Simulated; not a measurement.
# ZrB2/SiC/HfB2: conductance for both polarities, part 3 of 6

Both polarities of the barrier in ZrB2/SiC/HfB2, relaxed and compared. The lower electrode is ZrB2 AlB2(0001), the upper one HfB2 AlB2(0001); the barrier is SiC wurtzite(0001) (whole bilayers). In the first transport cell, after relaxation, the nearest pair of electrode and barrier is Zr–C at 2.22 Å, along the normal, at the lower face and Hf–Si at 2.89 Å, along the normal, at the upper one. All share a net of side 3.09 Å, which strains the lower electrode by -2.8 %, the upper one by -1.9 % and the barrier by +0.0 %, against typed lattice constants near PBE's. The first steps treat the bulk electrodes alone.

PBE DFT, plane waves, PAW files (the session's first sound run).

So far. Step 4 (Relaxing the interfaces, box 40.4 Å, polarity C face on …): The largest force component on a free atom ends at 0.026 eV/Å. The work functions of the outer faces are 5.98 and 6.06 eV.

## (5) T(E) of the junction, polarity C face on the lower electrode, gap between the electrodes 13.36 Å

This step: PBE DFT, plane waves, PAW files; ballistic transmission by layer matching between semi-infinite leads.

System of this step: ZrB2/SiC/HfB2. The cell holds 52 atoms: 8 Zr, 28 B, 4 C, 4 Si and 8 Hf. Its edges and angles: a = 3.090 Å, b = 3.090 Å, c = 77.134 Å, α = 90.0°, β = 90.0°, γ = 120.0°. Regions: left electrode, 22 atoms (8 Zr and 14 B); barrier, 8 atoms (4 C and 4 Si); right electrode, 22 atoms (8 Hf and 14 B). Vacuum lies along c.

The relaxed core is set between ideal electrode layers (this cell holds 8 atomic planes between the electrodes; where that differs from the relaxed slab, whole periods were copied in or cut out without a new relaxation), which the solver continues as semi-infinite leads. A wide energy window on a coarse mesh (12×12) shows where the Fermi level lies against the barrier's bands; the projected density of states shows how far the metals' states reach in.

Input file input.yaml:

```yaml
crystal:
  lattice:
    - [3.09, 0.0, 0.0]
    - [-1.545, 2.6760184977, 0.0]
    - [0.0, 0.0, 77.1339725201]
  atoms:
    - { symbol: Zr, position: [0.0, 0.0, 0.0907511926] }
    - { symbol: B, position: [0.33333333, 0.66666667, 0.114048575] }
    - { symbol: B, position: [0.66666667, 0.33333333, 0.114048575] }
    - { symbol: Zr, position: [0.0, 0.0, 0.1373459573] }
    - { symbol: B, position: [0.33333333, 0.66666667, 0.1606433397] }
    - { symbol: B, position: [0.66666667, 0.33333333, 0.1606433397] }
    - { symbol: Zr, position: [0.0, 0.0, 0.183940722] }
    - { symbol: B, position: [0.33333333, 0.66666667, 0.2072381044] }
    - { symbol: B, position: [0.66666667, 0.33333333, 0.2072381044] }
    - { symbol: Zr, position: [0.0, 0.0, 0.2305354867] }
    - { symbol: B, position: [0.33333333, 0.66666667, 0.253832869] }
    - { symbol: B, position: [0.66666667, 0.33333333, 0.253832869] }
    - { symbol: Zr, position: [0.0, 0.0, 0.2771302514] }
    - { symbol: B, position: [0.33333333, 0.66666667, 0.3004276337] }
    - { symbol: B, position: [0.66666667, 0.33333333, 0.3004276337] }
    - { symbol: Zr, position: [0.0, 0.0, 0.3237250161] }
    - { symbol: B, position: [0.33333333, 0.66666667, 0.3470223984] }
    - { symbol: B, position: [0.66666667, 0.33333333, 0.3470223984] }
    - { symbol: Zr, position: [0.0, 0.0, 0.3703197807] }
    - { symbol: B, position: [0.33333333, 0.66666667, 0.3936171631] }
    - { symbol: B, position: [0.66666667, 0.33333333, 0.3936171631] }
    - { symbol: Zr, position: [0.0, 0.0, 0.4168105246] }
    - { symbol: C, position: [0.0, 0.0, 0.445616004] }
    - { symbol: Si, position: [0.33333333, 0.66666667, 0.453281075] }
    - { symbol: C, position: [0.33333333, 0.66666667, 0.4783086207] }
    - { symbol: Si, position: [0.0, 0.0, 0.4863078096] }
    - { symbol: C, position: [0.0, 0.0, 0.5111533129] }
    - { symbol: Si, position: [0.33333333, 0.66666667, 0.519269345] }
    - { symbol: C, position: [0.33333333, 0.66666667, 0.544084682] }
    - { symbol: Si, position: [0.0, 0.0, 0.5525131488] }
    - { symbol: Hf, position: [0.0, 0.0, 0.589951362] }
    - { symbol: B, position: [0.33333333, 0.66666667, 0.6125546599] }
    - { symbol: B, position: [0.66666667, 0.33333333, 0.6125546599] }
    - { symbol: Hf, position: [0.0, 0.0, 0.6353772866] }
    - { symbol: B, position: [0.33333333, 0.66666667, 0.6581999133] }
    - { symbol: B, position: [0.66666667, 0.33333333, 0.6581999133] }
    - { symbol: Hf, position: [0.0, 0.0, 0.6810225401] }
    - { symbol: B, position: [0.33333333, 0.66666667, 0.7038451668] }
    - { symbol: B, position: [0.66666667, 0.33333333, 0.7038451668] }
    - { symbol: Hf, position: [0.0, 0.0, 0.7266677935] }
    - { symbol: B, position: [0.33333333, 0.66666667, 0.7494904202] }
    - { symbol: B, position: [0.66666667, 0.33333333, 0.7494904202] }
    - { symbol: Hf, position: [0.0, 0.0, 0.772313047] }
    - { symbol: B, position: [0.33333333, 0.66666667, 0.7951356737] }
    - { symbol: B, position: [0.66666667, 0.33333333, 0.7951356737] }
    - { symbol: Hf, position: [0.0, 0.0, 0.8179583004] }
    - { symbol: B, position: [0.33333333, 0.66666667, 0.8407809272] }
    - { symbol: B, position: [0.66666667, 0.33333333, 0.8407809272] }
    - { symbol: Hf, position: [0.0, 0.0, 0.8636035539] }
    - { symbol: B, position: [0.33333333, 0.66666667, 0.8864261806] }
    - { symbol: B, position: [0.66666667, 0.33333333, 0.8864261806] }
    - { symbol: Hf, position: [0.0, 0.0, 0.9092488074] }
kpoints:
  mp_grid: { grid: [12, 12, 1] }
scf:
  occupations: { method: fermi_dirac, width: 0.1 }
  max_iter: 150
hamiltonian:
  xc: pbe
output:
  transmission:
    kmesh: [12, 12]
    e_range: [-3, 3]
    de: 0.1
    leads: [[9, 12], [40, 43]]
  dos: { projected: true, e_range: [-6, 5], de: 0.05 }
  write_potential: true
  write_density: true
  volumetric_format: npy
  elf: true
```

The run is started by

```sh
> dft run input.yaml --threads 4 --pin off --max-ram 10240MiB --backend cpu --events-out ev --progress --plain --runs-dir out
```

Numbers of over 12 decimals in the logs are rounded to 6 here.

What it wrote:

```text
[...]
Crystal: 52 atoms, lattice volume = 637.813 Å³
Basis set: ecut = 420 eV, 12389 PW (Γ)
Bands: 262, of which v1, the nominal top of the filled ones, is band 210 counted from 1 (209 counted from 0)
Symmetry: 6 space group operations
[...]
k-points: 19 of 144 (time reversal used)
[...]
SCF iter   1: F=—  HF=-167194.285289 eV  |F-HF|=—  |Δ(HF+E_count)|=         —  Δρ=8.53e-3  dr2=1.14e2  ethr=1.77e-3  ⟨swp⟩=7.3  Hψ=22841  notcnv=0  defer=294
[...]
SCF iter  12: F=-167193.731764 eV  HF=-167193.731764 eV  |F-HF|=2.95e-8  |Δ(HF+E_count)|=   2.12e-8  Δρ=1.11e-6  dr2=4.19e-8  ethr=2.38e-11  ⟨swp⟩=20.6  Hψ=20628  notcnv=0
SCF 1 converged in 12 iterations: F = -167193.731764 eV  dr2 = 4.19e-8
[...]
transmission: 146 of 1425 steps passed
transmission: 288 of 1425 steps passed
[...]
transmission: 1425 of 1425 steps passed
WARN: The output density's exchange-correlation potential varies sharply where the density is thin. Do not read a vacuum level from v_tot or v_xc, or from such a field of the output density. On a cell that repeats whose density bears no net charge and no dipole along the vacuum's axis use v_es (v_loc + v_h of the components); under efield.dipole_correction with no amplitude use v_es + v_field, which holds any externa [...]
SCF converged after 12 iterations
Free energy (F): -167193.731764 eV
[...]
Internal energy: -167193.437541 eV  (E = F + TS)
E sigma→0 (E₀):  -167193.584652 eV
Entropy (-TS):   -0.294222 eV (-5.658 meV/atom)
Fermi energy:    13.800369 eV
[...]
--- Band table (eV; the first three rows and the last of 19) ---
  k-point 0: bands = [... 206 lower, 14.5179, 14.5179, 14.6014, 14.6595, 14.6953, 14.6953, 14.7043, 14.7043, ... 48 higher]
  k-point 1: bands = [... 206 lower, 14.1925, 14.1976, 14.2643, 14.3650, 14.4265, 14.5605, 14.6768, 14.8540, ... 48 higher]
  k-point 2: bands = [... 206 lower, 13.2373, 13.2528, 13.4930, 13.5376, 13.6579, 14.2267, 14.5251, 14.6387, ... 48 higher]
  k-point 18: bands = [... 206 lower, 13.5023, 13.6784, 13.8847, 13.8847, 13.9402, 13.9808, 13.9808, 14.0464, ... 48 higher]
--- Transmission ---
  basis      : 73 plane waves across, 75 finite elements along
  points     : 19, standing for a mesh of 12 x 12
  energies   : 61 from -3.000000 to 3.000000 eV about the Fermi level, 0.100000 eV apart; the leads are filled to 0.000000 eV, and channels, transmission and decay are at 0.000000 eV
  crystal 0  : Zr1B2, at the sites [9, 12], period 3.5940 Å, over 26.36 Å; its Hamiltonian steps by up to 27.0 meV: too much for a lead, lay more layers or, if its atoms are ordered, name the step of that order
    offset         : up to 0.0000 Å between an atom of the period and one for which it stands
    channels       : 3.402778e-1 a spin
    conductance    : none, the energies end too early or step too widely for 300 K: set another output.transmission.e_range or a lower de, or, where they end at an eighth of basis.ecutwfc, a higher one
    slowest decay  : 0.1230 /Å at (0.1667, 0.0833)
  crystal 1  : Hf1B2, at the sites [40, 43], period 3.5208 Å, over 24.65 Å; its Hamiltonian steps by up to 60.7 meV: too much for a lead, lay more layers or, if its atoms are ordered, name the step of that order
[...]
channels       : 3.402778e-1 a spin
[...]
slowest decay  : 0.1042 /Å at (0.2500, 0.1667)
  junction   : crystal 0 to crystal 1, 19.78 to 57.99 Å
    transmission   : 8.621551e-4 a spin
[...]
```

It took 6.6 min on 4 threads of Arm Neoverse V1, shared host; peak memory 5.6 GiB; 26 min of CPU time.

In the SCF lines HF is the Harris–Foulkes energy and dr2 the Hartree energy of the density residual, in eV; the loop may stop once dr2 is under the threshold and the program's other checks hold. Hψ counts applications of the Hamiltonian.

This step gave:

```yaml
free_energy: -167193.7318 eV
fermi_energy: 13.80 eV
level_to_which_the_leads_are_filled: 0 eV from the Fermi level
transmission_at_the_fermi_level_a_spin_zone_mean: 8.62e-4
channels_of_the_lower_lead: 0.3403
channels_of_the_upper_lead: 0.3403
potential_step_in_the_lower_lead: 27 meV
potential_step_in_the_upper_lead: 60.7 meV
```

One spin. Transmission, zone mean against energy, zero at the Fermi level:

energy (eV), transmission, zone mean and a bar:
```
    -3.00      0.040 ###########
    -2.70      0.026 #######
    -2.40      0.002 
    -2.10      0.076 ####################
    -1.90      0.025 #######
    -1.70      0.075 ####################
    -1.60      0.041 ###########
    -1.40      0.076 ####################
    -1.30      0.028 #######
    -1.10      0.113 ##############################
    -1.00      0.100 ###########################
    -0.70      0.030 ########
    -0.40      0.044 ############
    -0.10      0.002 
     0.00      0.001 
     0.10      0.000 
     0.40      0.003 #
     0.70      0.001 
     1.00      0.000 
     1.30      0.000 
     1.60      0.000 
     1.90      0.001 
     2.10      0.001 
     2.40      0.003 #
     2.70      0.013 ###
     3.00      0.056 ###############
```

One spin. Open channels, zone mean against energy, zero at the Fermi level:

| energy (eV) | lower lead | upper lead |
| --- | --- | --- |
| -3.00 | 0.653 | 0.528 |
| -2.70 | 0.438 | 0.667 |
| -2.40 | 0.861 | 0.771 |
| -2.10 | 0.958 | 0.854 |
| -1.90 | 0.875 | 0.854 |
| -1.60 | 0.688 | 0.521 |
| -1.30 | 0.521 | 0.604 |
| -1.00 | 0.646 | 0.632 |
| -0.70 | 0.382 | 0.382 |
| -0.40 | 0.215 | 0.215 |
| -0.10 | 0.340 | 0.340 |
| 0.00 | 0.340 | 0.340 |
| 0.10 | 0.340 | 0.340 |
| 0.40 | 0.465 | 0.507 |
| 0.70 | 0.674 | 0.688 |
| 1.00 | 0.993 | 0.938 |
| 1.30 | 1.28 | 1.28 |
| 1.60 | 1.49 | 1.49 |
| 1.90 | 1.56 | 1.72 |
| 2.10 | 1.64 | 1.81 |
| 2.40 | 1.62 | 1.62 |
| 2.70 | 1.85 | 1.78 |
| 3.00 | 1.68 | 1.97 |

Transmission over k1 and k2. At 0.0000 eV from the Fermi level.

Values in units of 1e-2, 12 rows by 12 columns:
```
0.0 0.0 0.0 0.0 0.0 0.0 0.0 0.0 0.0 0.0 0.0 0.0
0.0 0.0 0.0 0.0 0.1 0.0 0.0 0.0 0.0 0.0 0.0 0.0
0.0 0.0 0.0 0.0 0.0 0.0 0.0 0.0 0.0 0.0 0.0 0.0
0.0 0.0 0.1 0.0 0.0 1.3 0.0 0.0 0.1 0.0 0.0 0.0
0.0 0.0 0.0 0.0 1.3 0.6 0.6 1.3 0.0 0.0 0.0 0.0
0.0 0.0 0.0 0.0 0.0 0.6 0.1 0.6 0.0 0.0 0.0 0.0
0.0 0.0 0.0 0.0 0.0 1.3 0.6 0.6 1.3 0.0 0.0 0.0
0.0 0.0 0.0 0.0 0.1 0.0 0.0 1.3 0.0 0.0 0.1 0.0
0.0 0.0 0.0 0.0 0.0 0.0 0.0 0.0 0.0 0.0 0.0 0.0
0.0 0.0 0.0 0.0 0.0 0.0 0.0 0.0 0.1 0.0 0.0 0.0
0.0 0.0 0.0 0.0 0.0 0.0 0.0 0.0 0.0 0.0 0.0 0.0
0.0 0.0 0.0 0.0 0.0 0.0 0.0 0.0 0.0 0.0 0.0 0.0
```
Columns: k1 (b1) from -0.5 to 0.417; rows upwards: k2 (b2) from -0.5 to 0.417.

Open channels of the lower lead over k1 and k2. At 0.0000 eV from the Fermi level.

Ten even steps from '_' (0.00) to '@' (2.00):
```
________________++____++
++______@@______++______
________________________
++__@@____@@____@@__++++
________@@++++@@________
__________++++++________
__________@@++++@@______
++++++__@@____@@____@@__
________________________
++______++______@@______
__++____++______________
____++__++______++__++__
```
Columns: k1 (b1) from -0.5 to 0.417; rows upwards: k2 (b2) from -0.5 to 0.417.

Open channels of the upper lead over k1 and k2. At 0.0000 eV from the Fermi level.

Values, 12 rows by 12 columns:
```
0.00 0.00 0.00 0.00 0.00 0.00 0.00 0.00 1.00 0.00 0.00 1.00
1.00 0.00 0.00 0.00 2.00 0.00 0.00 0.00 1.00 0.00 0.00 0.00
0.00 0.00 0.00 0.00 0.00 0.00 0.00 0.00 0.00 0.00 0.00 0.00
1.00 0.00 2.00 0.00 0.00 2.00 0.00 0.00 2.00 0.00 1.00 1.00
0.00 0.00 0.00 0.00 2.00 1.00 1.00 2.00 0.00 0.00 0.00 0.00
0.00 0.00 0.00 0.00 0.00 1.00 1.00 1.00 0.00 0.00 0.00 0.00
0.00 0.00 0.00 0.00 0.00 2.00 1.00 1.00 2.00 0.00 0.00 0.00
1.00 1.00 1.00 0.00 2.00 0.00 0.00 2.00 0.00 0.00 2.00 0.00
0.00 0.00 0.00 0.00 0.00 0.00 0.00 0.00 0.00 0.00 0.00 0.00
1.00 0.00 0.00 0.00 1.00 0.00 0.00 0.00 2.00 0.00 0.00 0.00
0.00 1.00 0.00 0.00 1.00 0.00 0.00 0.00 0.00 0.00 0.00 0.00
0.00 0.00 1.00 0.00 1.00 0.00 0.00 0.00 1.00 0.00 1.00 0.00
```
Columns: k1 (b1) from -0.5 to 0.417; rows upwards: k2 (b2) from -0.5 to 0.417.

Projected DOS an atom over height of the atomic layer and energy from the Fermi level. Layers: Zr B2 Zr B2 Zr B2 Zr B2 Zr B2 Zr B2 Zr B2 Zr C Si C Si C Si C Si Hf B2 Hf B2 Hf B2 Hf B2 Hf B2 Hf B2 Hf B2 Hf; projections on atoms miss part of the total, and the computed bands can run out at the top of the range; a column is the mean of 3 neighbouring layers, the last of those left over.

Ten even steps from '0' (0.00 states/eV) to '9' (0.89 states/eV), each cell a mean:
```
8595712447476
9585922546454
7484823547465
7484812446477
8474600236368
9464600235357
7364500135355
6353500124345
6231600412224
5011600711018
8010200301019
2121222911112
4242572412133
7464773634246
8686854645356
4555566656564
6777655445443
6676654477775
3444443455554
3434332344443
2323233233333
1222232222222
```
Columns: height of the atomic layer (Å) from 8.8 to 69.2 (not evenly spaced); rows upwards: energy from the Fermi level (eV) from -6 to 5.

ELF in the ca plane at fractional y = 1.000, with atoms of Zr and C and Si and Hf within 0.2 Å of it. It is the smooth field of the valence electrons, not physical close to the nuclei.

Values, 5 rows by 16 columns, each cell a mean:
```
0.75 0.63 0.24 0.36 0.40 0.76 0.47 0.74 0.23 0.22 0.75 0.45 0.23 0.43 0.76 0.22
0.42 0.71 0.31 0.62 0.59 0.41 0.19 0.28 0.52 0.52 0.27 0.31 0.66 0.32 0.27 0.51
0.17 0.46 0.35 0.62 0.50 0.20 0.22 0.27 0.72 0.72 0.24 0.46 0.82 0.47 0.23 0.71
0.57 0.78 0.29 0.58 0.58 0.55 0.25 0.41 0.39 0.39 0.41 0.30 0.52 0.29 0.42 0.38
0.75 0.48 0.23 0.26 0.39 0.80 0.54 0.80 0.22 0.20 0.79 0.51 0.16 0.49 0.80 0.21
```
Columns run along c (16.0 Å, from fractional 0.50 to 0.70 of the cell), rows up along a (3.1 Å). Atoms in or near the plane, at fractional coordinates: C at (0.51, 0.00), Si at (0.55, 0.00), Hf at (0.59, 0.00), Hf at (0.64, 0.00), Hf at (0.68, 0.00).

Valence density in the ca plane at fractional y = 1.000, with atoms of Zr and C and Si and Hf within 0.2 Å of it. It is the smooth field of the valence electrons, not physical close to the nuclei.

Values in e/Å³, 5 rows by 16 columns, each cell a mean:
```
2.0 0.2 0.8 3.4 0.7 0.2 2.1 2.6 0.7 1.3 0.3 0.3 0.3 0.7 1.4 0.3
0.5 0.5 0.4 0.7 0.4 0.5 0.5 0.5 0.2 0.5 0.2 0.3 0.4 0.2 0.5 0.2
0.3 0.6 0.4 0.2 0.4 0.6 0.3 0.2 0.1 0.3 0.2 0.4 0.3 0.1 0.3 0.2
0.8 0.4 0.4 1.3 0.4 0.4 0.8 1.0 0.3 0.7 0.2 0.3 0.4 0.3 0.7 0.3
2.4 0.2 1.0 3.7 0.9 0.2 2.5 2.9 0.9 1.5 0.3 0.2 0.2 0.9 1.6 0.3
```
Columns run along c (16.0 Å, from fractional 0.33 to 0.53 of the cell), rows up along a (3.1 Å). Atoms in or near the plane, at fractional coordinates: Zr at (0.37, 0.00), Zr at (0.42, 0.00), C at (0.45, 0.00), Si at (0.49, 0.00), C at (0.51, 0.00).

Electrostatic potential energy in the ca plane at fractional y = 1.000, with atoms of Zr and C and Si and Hf within 0.2 Å of it. With pseudopotentials it is smooth inside the atoms' cores, unlike the true potential.

Ten even steps from '0' (-42 eV) to '9' (16 eV), each cell a mean:
```
98510158401799996100589842324799963222589985
99854589877999998545899864346899985335799997
99988899998889999889999988788998998778999999
99999999998789999999999999999988899999998899
99999999998889999999999998889988999889998899
99977799998899999877999986568999987556899998
99731278734899997312699853225899974223689986
98500057300699985000489742323799963332589985
```
Columns run along c (16.0 Å, from fractional 0.47 to 0.67 of the cell; values clipped at the 3rd and 97th percentile), rows up along a (3.1 Å). Atoms in or near the plane, at fractional coordinates: Si at (0.49, 0.00), C at (0.51, 0.00), Si at (0.55, 0.00), Hf at (0.59, 0.00), Hf at (0.64, 0.00).

At the Fermi level the transmission is 8.6e-4, as a zone mean for one spin on this coarse mesh. At the Fermi level the layers of this cell's barrier hold from 0.017 to 0.28 states an eV and atom. In the worse lead the potential repeats within 61 meV, which the program flags as too much for a lead, so G carries that doubt.

(Continued in part 4 of 6.)

[Logs are printed without paths, hosts, clocks, repeated set-up lines and the standing remarks that a program may print on its own settings, such as how far it seeks lower states.]

[Hosts, paths, dates, database ids (printed as entryN), source tags and the programs' standing remarks are cut or masked in the printed files.]
